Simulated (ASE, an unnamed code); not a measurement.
# Settings and their price: SiC(110)/SiO2(011) interface (118 atoms)

The cell holds 118 atoms: 50 Si, 32 C and 36 O. Cell: a = 7.309 Å, b = 14.087 Å, c = 23.903 Å, α = 90.0°, β = 90.0°, γ = 99.6°. It derives from SiC and SiO2. Zinc-blende SiC(110), 4 repeat layers, 8 surface cells, strained -3.21 and -2.58 %; P3_221 (COD entry) SiO2(011), 2 layers, 3 cells, -0.00 and -0.00 %; outer planes 1.24 Å apart, 12 Å of vacuum above; not relaxed, displaced by a Gaussian of 0.02 Å. Regions: SiC, 64 atoms (32 Si and 32 C); SiO2, 54 atoms (18 Si and 36 O). Vacuum lies along c.

Geometry: as in the input.

Reference run: Kohn-Sham DFT, PBE, PAW (set soft_2), plane waves (unnamed code), cutoff 420 eV, k-mesh 2×1×1, gaussian smearing of 0.025 eV.

```
r.m.s. force component                           : 1.287 eV/Å
spacing of highest filled and lowest empty level : 0.0375 eV
SCF cycles                                       : 20
time                                             : 60 s on 8 threads of Arm Neoverse V2, shared host
```

**Question.** The same geometry is run again with each of these changes. How far do the results move, and how long does each run take?
- functional revPBE
- dispersion D3(BJ)+ATM
- cutoff 200 eV
- functional BLYP
- basis.xc_grid = 4, hamiltonian.xc = "r2scan" and kpoints.mp_grid.grid = [1, 1, 1]

Each row is set against the plane-wave reference (Kohn-Sham DFT, PBE, PAW (set soft_2), plane waves; r.m.s. force component 1.29 eV/Å). Energies are set beside the reference only for runs with its functional, potentials and electron count. Times are for 8 threads of Arm Neoverse V2, shared host. The reference's time includes grids, which some other runs skip.

```csv
run,"Δ force, r.m.s. (meV/Å)",share of r.m.s. force (%),Δ energy (meV/atom),cycles,time,host memory (GiB)
reference,-,-,-,20,60 s,9.1
functional revPBE,51.0,3.97,-,20,58 s,9.1
dispersion D3(BJ)+ATM,31.3,2.43,-,20,57 s,9.1
cutoff 200 eV,276,21.4,2511,41,33 s,3.5
functional BLYP,101,7.85,-,20,58 s,9.1
"basis.xc_grid = 4, hamiltonian.xc = "r2scan" and kpoints.mp_grid.grid = [1, 1, 1]",217,16.9,-,27,76 s,6.4
```

Among the changes of functional, dispersion, potentials or spin set against this reference that can be judged, functional BLYP moves the forces most, by 101 meV/Å r.m.s. (7.8 %). Left aside here: basis.xc_grid = 4, hamiltonian.xc = "r2scan" and kpoints.mp_grid.grid = [1, 1, 1] (217 meV/Å). The setting cutoff 200 eV changes forces by 276 meV/Å r.m.s. The slab bears a dipole and has periodic images along its normal, so a spurious field crosses the vacuum. Where model and k-mesh change together, the shift can't be put down to either.

[Logs are printed without paths, hosts, clocks, repeated set-up lines and the standing remarks that a program may print on its own settings, such as how far it seeks lower states.]

[Hosts, paths, dates, database ids (printed as entryN), source tags and the programs' standing remarks are cut or masked in the printed files.]
